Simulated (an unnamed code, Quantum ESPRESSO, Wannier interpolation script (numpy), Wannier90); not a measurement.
# free-standing triangular W monolayer, spacing 3.069 A: intrinsic Hall effects, part 2 of 3

Wanted: a Wannier model of free-standing triangular W monolayer, spacing 3.069 A with spin–orbit coupling, checked against the run, and its Hall response.

Quantum ESPRESSO and Wannier90; PBE, plane waves, spinors with spin–orbit coupling; Wannier interpolation.

So far. Step 2 (The state with spin–orbit coupling): The run ends ferromagnetic, in the typed pattern. Step 6 (Another try): Every frozen state needs a function of its own, and at some k-point this window holds more states than there are functions. The top of the frozen window has to come down.

## Step 7: Wannier90

Level of this step: PBE plane-wave DFT on spinors with spin-orbit coupling, PseudoDojo norm-conserving fully relativistic potentials; Wannier functions (Wannier90).

The subspace is chosen for smoothness across the zone with the frozen states kept; with no localisation steps the functions are the projections of the trial orbitals on that subspace.

Contents of w.win:

```
num_wann = 18
num_bands = 81
exclude_bands = 1-8
dis_win_max = 26.43
dis_froz_max = 1.91
dis_num_iter = 100
dis_conv_tol = 1e-7
dis_mix_ratio = 0.8
num_iter = 0
conv_tol = 1e-6
conv_window = 4
num_print_cycles = 50
guiding_centres = true
spinors = true
spn_formatted = true
write_u_matrices = true
begin projections
f=0.000000,0.000000,0.500000:s;p;d
end projections
begin unit_cell_cart
ang
 3.06900000 0.00000000 0.00000000
 -1.53450000 2.65783200 0.00000000
 0.00000000 0.00000000 14.00000000
end unit_cell_cart
begin atoms_frac
W 0.00000000 0.00000000 0.50000000
end atoms_frac
mp_grid = 5 5 1
begin kpoints
 0.0000000000 0.0000000000 0.0000000000
 0.0000000000 0.2000000000 0.0000000000
 0.0000000000 0.4000000000 0.0000000000
 ... (the rest of the uniform mesh)
end kpoints
```

Command:

```console
OMP_NUM_THREADS=1 mpirun -n 2 wannier90.x w > wannier90.out
```

Output:

```text
[excerpt: banners, tables of k-points and intermediate centres left out]
                                    SYSTEM
                                    ------
                              Lattice Vectors (Ang)
                    a_1     3.069000   0.000000   0.000000
                    a_2    -1.534500   2.657832   0.000000
                    a_3     0.000000   0.000000  14.000000
                   Unit Cell Volume:     114.19641  (Ang^3)
                        Reciprocal-Space Vectors (Ang^-1)
                    b_1     2.047307   1.182013  -0.000000
                    b_2     0.000000   2.364027   0.000000
                    b_3     0.000000  -0.000000   0.448799
 *----------------------------------------------------------------------------*
 |   Site       Fractional Coordinate          Cartesian Coordinate (Ang)     |
 +----------------------------------------------------------------------------+
 | w    1   0.00000   0.00000   0.50000   |    0.00000   0.00000   7.00000    |
 *----------------------------------------------------------------------------*
                                ------------
                                K-POINT GRID
                                ------------
[... cut ...]
 Final State
  WF centre and spread    1  (  0.000000,  0.000000,  7.000000 )     2.28302783
  WF centre and spread    2  (  0.000000, -0.000000,  7.000000 )     2.32469175
  WF centre and spread    3  ( -0.000000,  0.000000,  7.000000 )     2.67303642
  WF centre and spread    4  ( -0.000000, -0.000000,  7.000000 )     2.73612359
  WF centre and spread    5  ( -0.000000, -0.000000,  7.000000 )     2.74415403
  WF centre and spread    6  ( -0.000000, -0.000000,  7.000000 )     2.76531757
  WF centre and spread    7  (  0.000000,  0.000000,  7.000000 )     2.74417886
  WF centre and spread    8  (  0.000000,  0.000000,  7.000000 )     2.76532648
  WF centre and spread    9  (  0.000000, -0.000000,  7.000000 )     1.30384103
  WF centre and spread   10  (  0.000000,  0.000000,  7.000000 )     1.40178435
  WF centre and spread   11  ( -0.000000, -0.000000,  7.000000 )     1.35792977
  WF centre and spread   12  (  0.000000, -0.000000,  7.000000 )     1.35372982
  WF centre and spread   13  (  0.000000, -0.000000,  7.000000 )     1.35792982
  WF centre and spread   14  ( -0.000000,  0.000000,  7.000000 )     1.35372987
  WF centre and spread   15  ( -0.000000, -0.000000,  7.000000 )     1.07706194
  WF centre and spread   16  (  0.000000,  0.000000,  7.000000 )     1.08302689
  WF centre and spread   17  ( -0.000000,  0.000000,  7.000000 )     1.07706192
  WF centre and spread   18  ( -0.000000,  0.000000,  7.000000 )     1.08302686
  Sum of centres and spreads ( -0.000000,  0.000000,126.000000 )    33.48497879
         Spreads (Ang^2)       Omega I      =    19.777604003
        ================       Omega D      =     0.000700305
                               Omega OD     =    13.706674479
    Final Spread (Ang^2)       Omega Total  =    33.484978787
 Writing checkpoint file w.chk... done
 *---------------------------------------------------------------------------*
 |                               PLOTTING                                    |
 *---------------------------------------------------------------------------*
 *===========================================================================*
 *===========================================================================*
 All done: wannier90 exiting
```

Hardware: 2 MPI ranks of Arm Neoverse V2, shared host.

Wannier90's subspace iteration was stopped at its cap, which is common practice; the check of the interpolation is the first test of the model.

This step gave:

* gauge-invariant spread: 19.78 Å²
* diagonal spread: 7.00e-4 Å²
* off-diagonal spread: 13.71 Å²
* total spread: 33.48 Å²

## Step 8: Check of the interpolation

Before any sum the model is held against the path.

Contents of w.win:

```
(the same file with)
geninterp = true
```

Command:

```console
OMP_NUM_THREADS=1 postw90.x w > geninterp.out
```

Output:

```text
[excerpt: banners, tables of k-points and intermediate centres left out]
                                    SYSTEM
                                    ------
                              Lattice Vectors (Ang)
                    a_1     3.069000   0.000000   0.000000
                    a_2    -1.534500   2.657832   0.000000
                    a_3     0.000000   0.000000  14.000000
                   Unit Cell Volume:     114.19641  (Ang^3)
                        Reciprocal-Space Vectors (Ang^-1)
                    b_1     2.047307   1.182013  -0.000000
                    b_2     0.000000   2.364027   0.000000
                    b_3     0.000000  -0.000000   0.448799
 *----------------------------------------------------------------------------*
 |   Site       Fractional Coordinate          Cartesian Coordinate (Ang)     |
 +----------------------------------------------------------------------------+
 | w    1   0.00000   0.00000   0.50000   |    0.00000   0.00000   7.00000    |
 *----------------------------------------------------------------------------*
 *-------------------------------- POSTW90 -----------------------------------*
 |  Number of Wannier Functions               :                18             |
 |  Number of electrons per state             :                 1             |
 |  Scissor shift applied to conduction bands :             0.000             |
 |  Number of valence bands                   :       not defined             |
 |  Fermi energy (eV)                         :             0.000             |
 |  Output verbosity (1=low, 5=high)          :                 1             |
 |  Timing Level (1=low, 5=high)              :                 1             |
 |  Optimisation (0=memory, 3=speed)          :                 3             |
[... cut ...]
 *----------------------------------------------------------------------------*
 *----------------------------------------------------------------------------*
 *------------------------Generic Band Interpolation--------------------------*
 |  Compute Properties at given k-points      :                 T             |
 |  Calculate band gradients                  :                 F             |
 |  Write data into a single file             :                 T             |
 *----------------------------------------------------------------------------*
 *---------------------------------- K-MESH ----------------------------------*
 +----------------------------------------------------------------------------+
 |                    Distance to Nearest-Neighbour Shells                    |
 |                    ------------------------------------                    |
 |          Shell             Distance (Ang^-1)          Multiplicity         |
 |          -----             -----------------          ------------         |
 +----------------------------------------------------------------------------+
 | The b-vectors are chosen automatically                                     |
 | The following shells are used:                       1,  2                 |
 +----------------------------------------------------------------------------+
 |                        Shell   # Nearest-Neighbours                        |
 |                        -----   --------------------                        |
 |                          1               2                                 |
 |                          2               6                                 |
 +----------------------------------------------------------------------------+
 | Completeness relation is fully satisfied [Eq. (B1), PRB 56, 12847 (1997)]  |
 +----------------------------------------------------------------------------+
 |                  b_k Vectors (Ang^-1) and Weights (Ang^2)                  |
 |                  ----------------------------------------                  |
 |            No.         b_k(x)      b_k(y)      b_k(z)        w_b           |
 |            ---        --------------------------------     --------        |
 +----------------------------------------------------------------------------+
 |                           b_k Directions (Ang^-1)                          |
 |                           -----------------------                          |
 |            No.           x           y           z                         |
 |            ---        --------------------------------                     |
 +----------------------------------------------------------------------------+
 Reading restart information from file w.chk :
 written on   at 20:51:40 ... done
 *---------------------------------------------------------------------------*
 |                      Generic Band Interpolation routines                  |
 *---------------------------------------------------------------------------*
 |                                All done.                                  |
 *---------------------------------------------------------------------------*
 All done: postw90 exiting
```

Wannier model against the run's bands. Electronic bands along the path, in eV, zero at the Fermi level; # counts the bands kept:

```csv
point,#3,#4,#5,#6,#7,#8,#9,#10
Γ,-1.43,-0.31,-0.06,0.01,0.34,0.59,0.60,1.21
halfway,-1.04,-0.72,-0.65,-0.60,-0.12,0.80,1.54,1.60
M,-1.62,-1.23,-0.09,1.22,1.67,1.78,1.87,1.88
halfway,-1.33,-0.95,-0.01,0.43,0.44,0.76,1.13,1.80
K,-0.74,-0.72,-0.58,-0.46,-0.24,0.09,0.33,1.93
halfway,-1.21,-1.00,-0.83,-0.76,-0.26,0.86,1.45,1.84
Γ,-1.43,-0.31,-0.06,0.01,0.34,0.59,0.60,1.21
```

The same for DFT:

```csv
point,#3,#4,#5,#6,#7,#8,#9,#10
Γ,-1.43,-0.31,-0.06,0.01,0.34,0.59,0.60,1.21
M,-1.58,-1.19,-0.08,1.21,1.65,1.78,1.84,1.85
K,-0.77,-0.73,-0.63,-0.47,-0.28,0.06,0.32,1.92
Γ,-1.43,-0.31,-0.06,0.01,0.34,0.59,0.60,1.21
```

Numbers from this step:

| Item | Value |
| --- | --- |
| miss along the path near the Fermi energy, r.m.s. | 0.0233 eV |
| miss along the path near the Fermi energy, largest | 0.0956 eV |

## Step 9: Hall conductivity by postw90

postw90 sums the same curvature point by point at zero temperature, here on a coarse mesh as a check of size and sign.

Contents of w.win:

```
(the same file with)
berry = true
berry_task = ahc
berry_kmesh = 60 60 1
fermi_energy_min = -2.0943
fermi_energy_max = -0.0943
fermi_energy_step = 0.1
```

Command:

```console
OMP_NUM_THREADS=1 mpirun -n 2 postw90.x w > ahc.out
```

Output:

```text
[excerpt: banners, tables of k-points and intermediate centres left out]
                                    SYSTEM
                                    ------
                              Lattice Vectors (Ang)
                    a_1     3.069000   0.000000   0.000000
                    a_2    -1.534500   2.657832   0.000000
                    a_3     0.000000   0.000000  14.000000
                   Unit Cell Volume:     114.19641  (Ang^3)
                        Reciprocal-Space Vectors (Ang^-1)
                    b_1     2.047307   1.182013  -0.000000
                    b_2     0.000000   2.364027   0.000000
                    b_3     0.000000  -0.000000   0.448799
 *----------------------------------------------------------------------------*
 |   Site       Fractional Coordinate          Cartesian Coordinate (Ang)     |
 +----------------------------------------------------------------------------+
 | w    1   0.00000   0.00000   0.50000   |    0.00000   0.00000   7.00000    |
 *----------------------------------------------------------------------------*
 *-------------------------------- POSTW90 -----------------------------------*
 |  Number of Wannier Functions               :                18             |
 |  Number of electrons per state             :                 1             |
 |  Scissor shift applied to conduction bands :             0.000             |
 |  Number of valence bands                   :       not defined             |
 |  Fermi energy     :      21 steps from   -2.094 to   -0.094 eV             |
 |  Output verbosity (1=low, 5=high)          :                 1             |
 |  Timing Level (1=low, 5=high)              :                 1             |
 |  Optimisation (0=memory, 3=speed)          :                 3             |
[... cut ...]
 ==========    -0.0000     0.0000  -352.2101
 Fermi energy (ev):   -1.0943
  Points triggering refinement:   12( 0.33%)
 AHC (S/cm)       x          y          z
 ==========    -0.0000     0.0000  -802.8049
 Fermi energy (ev):   -0.9943
  Points triggering refinement:   12( 0.33%)
 AHC (S/cm)       x          y          z
 ==========    -0.0000     0.0000  -248.5618
 Fermi energy (ev):   -0.8943
  Points triggering refinement:    0( 0.00%)
 AHC (S/cm)       x          y          z
 ==========     0.0000     0.0000    18.5471
 Fermi energy (ev):   -0.7943
  Points triggering refinement:    0( 0.00%)
 AHC (S/cm)       x          y          z
 ==========     0.0000    -0.0000   274.9729
 Fermi energy (ev):   -0.6943
  Points triggering refinement:    0( 0.00%)
 AHC (S/cm)       x          y          z
 ==========    -0.0000     0.0000   121.3483
 Fermi energy (ev):   -0.5943
  Points triggering refinement:   48( 1.33%)
 AHC (S/cm)       x          y          z
 ==========     0.0000    -0.0000  -680.1442
 Fermi energy (ev):   -0.4943
  Points triggering refinement:    0( 0.00%)
 AHC (S/cm)       x          y          z
 ==========    -0.0000    -0.0000  -103.1582
 Fermi energy (ev):   -0.3943
  Points triggering refinement:    0( 0.00%)
 AHC (S/cm)       x          y          z
 ==========    -0.0000    -0.0000    48.8439
 Fermi energy (ev):   -0.2943
  Points triggering refinement:    0( 0.00%)
 AHC (S/cm)       x          y          z
 ==========    -0.0000    -0.0000   110.6359
 Fermi energy (ev):   -0.1943
  Points triggering refinement:    0( 0.00%)
 AHC (S/cm)       x          y          z
 ==========    -0.0000     0.0000   126.5236
 Fermi energy (ev):   -0.0943
  Points triggering refinement:    0( 0.00%)
 AHC (S/cm)       x          y          z
 ==========     0.0000    -0.0000   212.5244
 All done: postw90 exiting
```

T = 0 K, mesh [60, 60, 1]. The anomalous Hall conductivity, xy by shift of the Fermi energy, zero at the Fermi energy typed for the model:

```csv
shift of the Fermi energy (eV),"anomalous Hall conductivity, xy (e²/h)"
-1.000,2.30
-0.900,3.30
-0.800,1.38
-0.700,3.94
-0.600,4.37
-0.500,3.06
-0.400,0.948
-0.300,0.837
-0.200,-0.027
-0.100,-1.27
0.000,-2.90
0.100,-0.898
0.200,0.067
0.300,0.994
0.400,0.438
0.500,-2.46
0.600,-0.373
0.700,0.176
0.800,0.4
0.900,0.457
1.000,0.768
```

The scan is centred on the Fermi energy typed for the model. At zero temperature and on this coarse mesh it is a rough check: at zero shift it gives -2.901 against -2.278 from the script's dense sum, whose Fermi energy is moved by -31 meV.

[end of part 2 of 3]

[Logs and program files are shortened in this print: banners, set-up blocks, solver, clock and traceback lines can be left out without a mark of their own.]

[Logs are printed without paths, hosts, clocks, repeated set-up lines and the standing remarks that a program may print on its own settings, such as how far it seeks lower states.]

[Hosts, paths, dates, database ids (printed as entryN), source tags and the programs' standing remarks are cut or masked in the printed files.]

[Where a cell is said to come from a database of computed structures, the database is the Materials Project.]

[Lattice constants of own cells that a recipe calls measured were typed without a cited source.]

[This study's Quantum ESPRESSO runs used version 7.5.]
